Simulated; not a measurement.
# 1T-TiSSe monolayer in a perpendicular field, part 2 of 2

What dipole does a perpendicular field induce in the 1T-TiSSe monolayer? A positive field points along +c.

Plane-wave DFT, PBE-D3(BJ), built-in PAW.

So far. Step 2 (Relaxation): The lattice constant a goes from 3.475 to 3.429 Å.

## 3. Atoms held, field 0

A sawtooth potential applies the field, turning back in the middle of the vacuum. With the dipole correction the typed value is the field outside the slab. The induced dipole is small, so the SCF threshold is tight.

The cell differs from the one that the last finished run ended in (c 37.555 → 20.988 Å).

input.yaml

```yaml
crystal:
  lattice:
    - [3.4287806123, 0.0, 0.0]
    - [-1.7143903062, 2.9694111143, 0.0]
    - [0.0, 0.0, 20.9875600358]
  atoms:
    - { symbol: Se, position: [0.6666666667, 0.3333333333, 0.4288254559] }
    - { symbol: Ti, position: [0.0, 0.0, 0.5067119052] }
    - { symbol: S, position: [0.3333333333, 0.6666666667, 0.5711745441] }
kpoints:
  mp_grid: { grid: [18, 18, 1] }
  band_path:
    path: [[0, 0, 0], [0.5, 0, 0], [0.33333333, 0.33333333, 0], [0, 0, 0]]
    npoints: 16
hamiltonian:
  xc: pbe
  dispersion: d3bj
scf:
  occupations: { method: fermi_dirac, width: 0.02585 }
  convergence: { dr2_threshold: 1.0e-10 }
efield:
  axis: 3
  dipole_correction: true
  ramp_position: 0.97
  ramp_width: 0.06
  amplitude: 0
output:
  dos: { projected: true, e_range: [-6, 5] }
  write_potential: true
  write_density: true
  volumetric_format: npy
  elf: true
```

On the command line:

```console
> dft run input.yaml --threads 2 --pin off --max-ram 3072MiB --backend cpu --events-out ev --progress --plain --runs-dir out
```

Numbers of over 12 decimals in the logs are rounded to 6 here.

Log:

```text
[...]
Crystal: 3 atoms, lattice volume = 213.684 Å³
Basis set: ecut = 420 eV, 4163 PW (Γ)
Bands: 21, of which v1, the nominal top of the filled ones, is band 17 counted from 1 (16 counted from 0)
Symmetry: 6 space group operations
[...]
k-points: 37 of 324 (time reversal used)
[...]
SCF iter   1: F=—  HF=-8875.339594 eV  |F-HF|=—  |Δ(HF+E_count)|=         —  Δρ=2.35e-3  dr2=1.16e-1  ethr=1.77e-3  p=-0.029 e·Å  D=-2.45e-2 V/Å  ΔV_dip=0.51 eV  dr2_dipole=2.85e-2  V_vac-E_F(+/−)=5.71/5.20 eV  ⟨swp⟩=8.0  Hψ=4232  notcnv=0
efield: sawtooth ramp at fractional position 0.9700 (set: `efield.ramp_position`, or a place that a band, a saddle search or an elastic batch's reference lends), width 0.0600; the density the first Hamiltonian is built on has a dipole p = -0.029 e·Å; the dipole correction subtracts the counter field D = -2.45e-2 V/Å, which shifts the + side's vacuum level by +0.51 eV against the − side's; the planar-averaged density in the ramp window peaks in size at 1.7e-5 e/Å³
[...]
SCF iter   2: F=—  HF=-8875.350793 eV  |F-HF|=—  |Δ(HF+E_count)|=   1.12e-2  Δρ=3.84e-3  dr2=2.23e-1  ethr=3.40e-4  p=0.025 e·Å  D=2.09e-2 V/Å  ΔV_dip=-0.44 eV  dr2_dipole=4.75e-2  V_vac-E_F(+/−)=5.33/5.76 eV  ⟨swp⟩=2.9  Hψ=1355  notcnv=0
[...]
SCF iter  10: F=-8875.329124 eV  HF=-8875.329124 eV  |F-HF|=3.64e-11  |Δ(HF+E_count)|=  2.09e-10  Δρ=4.00e-8  dr2=3.32e-12  ethr=1.00e-12  p=-0.005 e·Å  D=-4.36e-3 V/Å  ΔV_dip=0.09 eV  dr2_dipole=4.09e-15  V_vac-E_F(+/−)=5.44/5.35 eV  ⟨swp⟩=2.0  Hψ=1555  notcnv=0
SCF 1 converged in 10 iterations: F = -8875.329124 eV  dr2 = 3.32e-12
[...]
NSCF: frozen V_eff on 49 k-points
efield: sawtooth ramp at fractional position 0.9700 (kept from the solve that this one continues, or follows in the run), width 0.0600; the density the first Hamiltonian is built on has a dipole p = -0.005 e·Å; the dipole correction subtracts the counter field D = -4.36e-3 V/Å, which shifts the + side's vacuum level by +0.09 eV against the − side's; the planar-averaged density in the ramp window peaks in size at 5.1e-6 e/Å³
WARN: The output density's exchange-correlation potential varies sharply where the density is thin. Do not read a vacuum level from v_tot or v_xc, or from such a field of the output density. On a cell that repeats whose density bears no net charge and no dipole along the vacuum's axis use v_es (v_loc + v_h of the components); under efield.dipole_correction with no amplitude use v_es + v_field, which holds any externa [...]
SCF converged after 10 iterations
Free energy (F): -8875.329124 eV
[...]
Internal energy: -8875.327248 eV  (E = F + TS)
E sigma→0 (E₀):  -8875.328186 eV
Entropy (-TS):   -0.001877 eV (-0.626 meV/atom)
Fermi energy:    -1.310599 eV
Dipole field:    D = -0.004361 V/Å  (p = -0.005150 e·Å, saw-weighted, corrected)
Work function:   Φ+ = 5.4382 eV   Φ− = 5.3467 eV
Levels:          The Fermi level and band energies are counted from a zero that moves with the ramp; work functions are not
[...]
--- Band table (eV; the first three rows and the last of 37) ---
  k-point 0: bands = [... 13 lower, -3.9853, -2.9921, -0.8988, -0.8988, -0.8638, -0.8638, -0.3546, 2.2768]
  k-point 1: bands = [... 13 lower, -3.9763, -2.8754, -1.4000, -1.2453, -0.6984, -0.5283, -0.2160, 2.0979]
  k-point 2: bands = [... 13 lower, -3.9530, -2.6842, -2.1035, -1.5900, -0.7170, -0.2204, -0.0101, 1.7379]
  k-point 36: bands = [... 13 lower, -5.4003, -4.1595, -3.8457, -3.7065, -0.1415, 0.1145, 0.2216, 1.6266]
```

The job ended after 11 s (2 threads of Arm Neoverse V2, shared host; peak memory 0.52 GiB; 22 s of CPU time).

This step gave:

```
energy at zero smearing        : -8875.3282 eV
work function, upper face      : 5.438 eV
work function, lower face      : 5.347 eV
dipole along the normal        : -0.005150 e·Å
step between the vacuum levels : 0.09153 eV
```

Running mean over a fixed 2.8 Å (it still follows the layers) of the planar mean; the ramp of the sawtooth is left out. Electron's electrostatic potential energy less the Fermi level against z:

z (Å), electron's electrostatic potential energy less the Fermi level (eV) and a bar from the least value:
```
      3.0       5.35 ##############################
      3.5       5.35 ##############################
      4.0       5.35 ##############################
      4.5       5.35 ##############################
      5.0       5.34 ##############################
      5.5       5.34 ##############################
      6.0       5.30 ##############################
      6.5       5.13 #############################
      7.0       4.39 ###########################
      7.5       2.90 ########################
      8.0       1.20 ####################
      8.5      -0.57 ################
      9.0      -2.64 ###########
      9.5      -4.91 #####
     10.0      -6.10 ##
     10.5      -6.74 #
     11.0      -7.00 
     11.5      -6.19 ##
     12.0      -3.96 #######
     12.5      -1.45 #############
     13.0       0.82 ###################
     13.5       3.04 ########################
     14.0       4.74 ############################
     14.5       5.30 ##############################
     15.0       5.41 ##############################
     15.5       5.43 ##############################
     16.0       5.44 ##############################
     16.5       5.44 ##############################
     17.0       5.44 ##############################
     17.5       5.44 ##############################
     18.0       5.44 ##############################
```

The density of states has structure finer than the step of the table below, so its rows give means over 0.25 eV, whole bins alone (the curve runs from -6 to 1.99 eV). Peaks (eV: height): -4.210: 16.6, -3.850: 7.74, -2.830: 12.9, -2.640: 10.8, 0.640: 7.48, 1.470: 28.2, 1.750: 16.7.

Density of states against energy, zero at the Fermi level; means over each step:

energy (eV), density of states (states/eV a cell) and a bar:
```
    -5.50        0.0 
    -5.25        0.7 ###
    -5.00        1.1 ####
    -4.75        1.6 ######
    -4.50        2.0 ########
    -4.25        5.1 ####################
    -4.00        2.4 ##########
    -3.75        2.1 ########
    -3.50        0.8 ###
    -3.25        3.1 ############
    -3.00        3.9 ###############
    -2.75        6.3 #########################
    -2.50        2.4 ##########
    -2.25        2.0 ########
    -2.00        2.9 ############
    -1.75        2.4 #########
    -1.50        2.6 ###########
    -1.25        3.0 ############
    -1.00        1.4 #####
    -0.75        0.7 ###
    -0.50        0.4 ##
    -0.25        0.3 #
     0.00        0.8 ###
     0.25        1.6 ######
     0.50        2.8 ###########
     0.75        2.4 ##########
     1.00        1.3 #####
     1.25        2.9 ###########
     1.50        7.5 ##############################
     1.75        6.2 #########################
```

Projected DOS per atom over height of the atomic layer and energy from the Fermi level. Layers: Se Ti S from below.

Ten even steps from '0' (0.00 states/eV) to '9' (4.75 states/eV), each cell a mean:
```
060
190
020
040
030
010
000
000
201
201
201
201
123
234
112
001
212
213
011
000
000
000
```
Columns: height of the atomic layer (Å) from 9 to 12.0 (not evenly spaced); rows upwards: energy from the Fermi level (eV) from -5.96 to 1.96.

The electronic bands at the labelled points (eV, zero at the Fermi level):

```tsv
point	band 14	band 15	band 16	band 17	band 18	band 19	band 20	band 21
Γ	-2.67	-1.68	0.41	0.41	0.45	0.45	0.96	3.59
halfway	-2.83	-2.60	-1.26	-0.90	0.30	1.49	1.56	2.80
M	-2.95	-2.75	-2.06	-1.11	-0.04	1.46	1.84	3.49
halfway	-3.12	-2.82	-2.29	-2.12	0.67	1.52	1.69	2.91
K	-4.09	-2.85	-2.54	-2.40	1.17	1.43	1.53	2.94
halfway	-3.18	-2.62	-1.76	-1.22	0.68	1.23	1.77	2.71
Γ	-2.67	-1.68	0.41	0.41	0.45	0.45	0.96	3.59
```

The electronic bands as a text plot (rows in eV, shown from -5.3 to 2.6 only):

```
    2.4 |                                        **
    2.1 |
    1.8 |            ****************        ************
    1.5 |    **************************************      ****
    1.1 | ******                      *********    *************
    0.8 |***                       ***         ******************
    0.5 |***********             **                            **
    0.1 | **        ********* ***                              *
   -0.2 |  ****              *                              ***
   -0.5 |   *  **                                         **
   -0.9 |    **  ****                                  ***  *
   -1.2 |    ******* **********                     ********
   -1.5 |****  *    ****       **                ***  *     *****
   -1.9 |       *       ****     *             **  ***   *
   -2.2 |                   ***********     ***  **    **
   -2.5 |****************           *************   ***  ********
   -2.9 | **       *     *********************** ***  ***    ***
   -3.2 |   ***     ******        ***          *******    ***
   -3.5 |      **                    **     ***          *
   -3.8 |        *******               *  **     ********
   -4.2 |       *****   ****************************** ***
   -4.5 |   ****     ***               **********         ***
   -4.8 |***            *           ***                      ****
   -5.2 |                ***********
         Γ                   M           K                      Γ
```

ELF in the ca plane at fractional y = 0.000, with atoms of Ti within 0.2 Å of it. It is the smooth field of the valence electrons, not physical close to the nuclei.

Values, 5 rows by 16 columns, each cell a mean:
```
0.00 0.00 0.00 0.00 0.04 0.20 0.24 0.49 0.24 0.15 0.02 0.00 0.00 0.00 0.00 0.00
0.00 0.00 0.00 0.03 0.28 0.62 0.53 0.18 0.56 0.59 0.16 0.01 0.00 0.00 0.00 0.00
0.00 0.00 0.00 0.05 0.45 0.73 0.66 0.30 0.73 0.73 0.27 0.01 0.00 0.00 0.00 0.00
0.00 0.00 0.00 0.02 0.19 0.52 0.44 0.25 0.43 0.47 0.10 0.00 0.00 0.00 0.00 0.00
0.00 0.00 0.00 0.00 0.02 0.13 0.21 0.42 0.23 0.09 0.01 0.00 0.00 0.00 0.00 0.00
```
Columns run along c (16.0 Å, from fractional 0.16 to 0.92 of the cell), rows up along a (3.4 Å). Atoms in or near the plane, at fractional coordinates: Ti at (0.51, 0.00).

Valence density in the ca plane at fractional y = 0.000, with atoms of Ti within 0.2 Å of it. It is the smooth field of the valence electrons, not physical close to the nuclei.

Values in units of 1e0 e/Å³, 5 rows by 16 columns, each cell a mean:
```
0.0 0.0 0.0 0.0 0.0 0.1 0.5 4.9 0.7 0.1 0.0 0.0 0.0 0.0 0.0 0.0
0.0 0.0 0.0 0.0 0.0 0.2 0.3 0.3 0.3 0.2 0.0 0.0 0.0 0.0 0.0 0.0
0.0 0.0 0.0 0.0 0.1 0.4 0.4 0.2 0.4 0.3 0.0 0.0 0.0 0.0 0.0 0.0
0.0 0.0 0.0 0.0 0.0 0.2 0.3 0.8 0.3 0.1 0.0 0.0 0.0 0.0 0.0 0.0
0.0 0.0 0.0 0.0 0.0 0.1 0.6 6.8 0.9 0.1 0.0 0.0 0.0 0.0 0.0 0.0
```
Columns run along c (16.0 Å, from fractional 0.16 to 0.92 of the cell), rows up along a (3.4 Å). Atoms in or near the plane, at fractional coordinates: Ti at (0.51, 0.00).

Electrostatic potential energy in the ca plane at fractional y = 0.000, with atoms of Ti within 0.2 Å of it. With pseudopotentials it is smooth inside the atoms' cores, unlike the true potential.

Ten even steps from '0' (-29 eV) to '9' (4 eV), each cell a mean:
```
99999999999999998720000589999999999999999999
99999999999999998751003789999999999999999999
99999999999999888876567788999999999999999999
99999999999999866788888778899999999999999999
99999999999999865788888777899999999999999999
99999999999999877787777778999999999999999999
99999999999999988874236789999999999999999999
99999999999999998730001689999999999999999999
99999999999999998720000589999999999999999999
```
Columns run along c (16.0 Å, from fractional 0.16 to 0.92 of the cell; values clipped at the 3rd and 97th percentile), rows up along a (3.4 Å). Atoms in or near the plane, at fractional coordinates: Ti at (0.51, 0.00).

The work function of the upper face is 5.44 eV.

## 4. Atoms held, field 0.1 V/Å

Edit input.yaml of step 3 so:

```diff
@@ -25,5 +25,4 @@
   ramp_width: 0.06
-  amplitude: 0
+  amplitude: 0.1
 output:
-  dos: { projected: true, e_range: [-6, 5] }
   write_potential: true
@@ -31,2 +30 @@
   volumetric_format: npy
-  elf: true
```

Log:

```text
[...]
Crystal: 3 atoms, lattice volume = 213.684 Å³
Basis set: ecut = 420 eV, 4163 PW (Γ)
Bands: 21, of which v1, the nominal top of the filled ones, is band 17 counted from 1 (16 counted from 0)
Symmetry: 6 space group operations
[...]
k-points: 37 of 324 (time reversal used)
[...]
--- Band table (eV; the first three rows and the last of 37) ---
  k-point 0: bands = [... 13 lower, -3.9890, -3.0030, -0.9060, -0.9060, -0.8690, -0.8690, -0.3559, 2.2711]
  k-point 1: bands = [... 13 lower, -3.9799, -2.8859, -1.4067, -1.2517, -0.7037, -0.5344, -0.2180, 2.0919]
  k-point 2: bands = [... 13 lower, -3.9565, -2.6937, -2.1113, -1.5967, -0.7216, -0.2265, -0.0132, 1.7324]
  k-point 36: bands = [... 13 lower, -5.4100, -4.1657, -3.8422, -3.7219, -0.1470, 0.1074, 0.2151, 1.6191]
[key lines of the parts left out:]
SCF converged after 12 iterations
Free energy (F): -8875.330038 eV
Fermi energy:    -1.314537 eV
Dipole field:    D = 0.019833 V/Å  (p = 0.023420 e·Å, saw-weighted, corrected)
```

It took 12 s on 2 threads; peak memory 0.5 GiB.

The dipole is 0.0234 e·Å, 0.0286 e·Å from its value without field.

## 5. Single point, field -0.1 V/Å

Edit input.yaml of step 4 so:

```diff
@@ -25,3 +25,3 @@
   ramp_width: 0.06
-  amplitude: 0.1
+  amplitude: -0.1
 output:
```

Log:

```text
[...]
Crystal: 3 atoms, lattice volume = 213.684 Å³
Basis set: ecut = 420 eV, 4163 PW (Γ)
Bands: 21, of which v1, the nominal top of the filled ones, is band 17 counted from 1 (16 counted from 0)
Symmetry: 6 space group operations
[...]
k-points: 37 of 324 (time reversal used)
[...]
--- Band table (eV; the first three rows and the last of 37) ---
  k-point 0: bands = [... 13 lower, -3.9825, -2.9821, -0.8924, -0.8924, -0.8592, -0.8592, -0.3543, 2.2819]
  k-point 1: bands = [... 13 lower, -3.9735, -2.8659, -1.3942, -1.2396, -0.6939, -0.5230, -0.2149, 2.1029]
  k-point 2: bands = [... 13 lower, -3.9504, -2.6755, -2.0965, -1.5840, -0.7132, -0.2150, -0.0080, 1.7422]
  k-point 36: bands = [... 13 lower, -5.3915, -4.1540, -3.8501, -3.6919, -0.1369, 0.1209, 0.2274, 1.6334]
[key lines of the parts left out:]
SCF converged after 12 iterations
Free energy (F): -8875.331067 eV
Fermi energy:    -1.307423 eV
Dipole field:    D = -0.028547 V/Å  (p = -0.033711 e·Å, saw-weighted, corrected)
```

Run time: 12 s. Hardware: 2 threads; peak memory 0.5 GiB; 23 s of CPU time.

The dipole is -0.0337 e·Å, -0.0286 e·Å from its value without field.

## 6. Response, atoms held

This step: plane-wave DFT, PBE-D3(BJ), built-in PAW; response to a field along the normal, atoms held.

The dipoles give the slope, and the difference of two potentials shows where the field is screened.

This step gave:

| Property | Result |
| --- | --- |
| equivalent conductor thickness p/(ε₀AE) | 5.077 Å |
| distance between the outer atoms | 2.988 Å |

Dipole of the cell against applied field:

```tsv
applied field (V/Å)	dipole of the cell (e·Å)
-0.1000	-0.0337
0.0000	-0.00515
0.1000	0.0234
```

Local field over the applied field, running mean. From the potentials at -0.1 and 0.1 V/Å; running mean over 2.5 Å. The local field over applied field by z:

```tsv
z (Å)	local field over applied field
4.08	0.999
4.37	0.999
4.81	0.997
5.10	0.995
5.54	0.986
5.83	0.975
6.12	0.955
6.56	0.898
6.85	0.835
7.14	0.752
7.58	0.605
7.87	0.501
8.31	0.344
8.60	0.245
8.89	0.162
9.33	0.0807
9.62	0.0540
9.91	0.0397
10.35	0.0295
10.64	0.0315
11.08	0.0491
11.37	0.0715
11.66	0.108
12.10	0.203
12.39	0.290
12.68	0.390
13.12	0.548
13.41	0.652
13.85	0.797
14.14	0.873
14.43	0.926
14.87	0.970
15.16	0.984
15.45	0.992
15.89	0.997
16.18	0.999
16.62	1.000
16.91	1.000
```

Electrons, planar mean, per unit field. The induced electron density by z:

```tsv
z (Å)	induced electron density (e/Å³ per V/Å)
4.08	2.1e-6
4.52	5.7e-6
4.96	1.6e-5
5.39	4.4e-5
5.83	1.1e-4
6.27	2.9e-4
6.70	6.8e-4
7.14	0.00151
7.58	0.00285
8.02	0.00366
8.45	0.00202
8.89	7.7e-4
9.33	7.9e-4
9.77	-6.7e-5
10.20	-9.8e-4
10.79	4.0e-4
11.22	3.0e-4
11.66	-6.3e-4
12.10	-6.2e-4
12.53	-0.00291
12.97	-0.00384
13.41	-0.00247
13.85	-0.00116
14.28	-4.8e-4
14.72	-1.8e-4
15.16	-6.7e-5
15.59	-2.4e-5
16.03	-8.1e-6
16.47	-2.7e-6
16.91	-9.5e-7
```

By hand: between -0.1 and 0.1 V/Å the dipole changes by 0.05713 e·Å, a slope of 0.2857 e·Å²/V. A perfect conductor of thickness t has p = ε₀AEt, so t = 180.95 × 0.2857 / 10.181 = 5.08 Å (e/ε₀ = 180.95 V·Å, A in Å²).

The induced dipole is that of a conductor 5.08 Å thick.

## 7. What came out

| Property | Result |
| --- | --- |
| gap without field | none |
| work function, upper face | 5.44 eV |
| step between the vacuum levels | 0.0915 eV |
| equivalent conductor thickness, atoms held | 5.08 Å |

What this shows: The induced dipole equals that of a perfect conductor 5.08 Å thick, while the outer atoms lie 2.99 Å apart. The two faces differ: the vacuum level above lies 0.09 eV higher than the one below. There is no gap over 0.03 eV, with or without the field. The main runs have no spin polarisation; a magnetic state could lie lower and would change these results. Spin-orbit coupling is left out.

[Logs are printed without paths, hosts, clocks, repeated set-up lines and the standing remarks that a program may print on its own settings, such as how far it seeks lower states.]

[Hosts, paths, dates, database ids (printed as entryN), source tags and the programs' standing remarks are cut or masked in the printed files.]

[Maps of the electrostatic potential energy from the program leave out the sawtooth potential of an applied field or a dipole correction, so their vacuum need not be flat; planar profiles and work functions include it.]

[The density of states shown here was stored with 400 of the rows of the run's finer table, so its peaks can read low, often by over a quarter, or be missed, and its means over a window can be off by a tenth or more.]
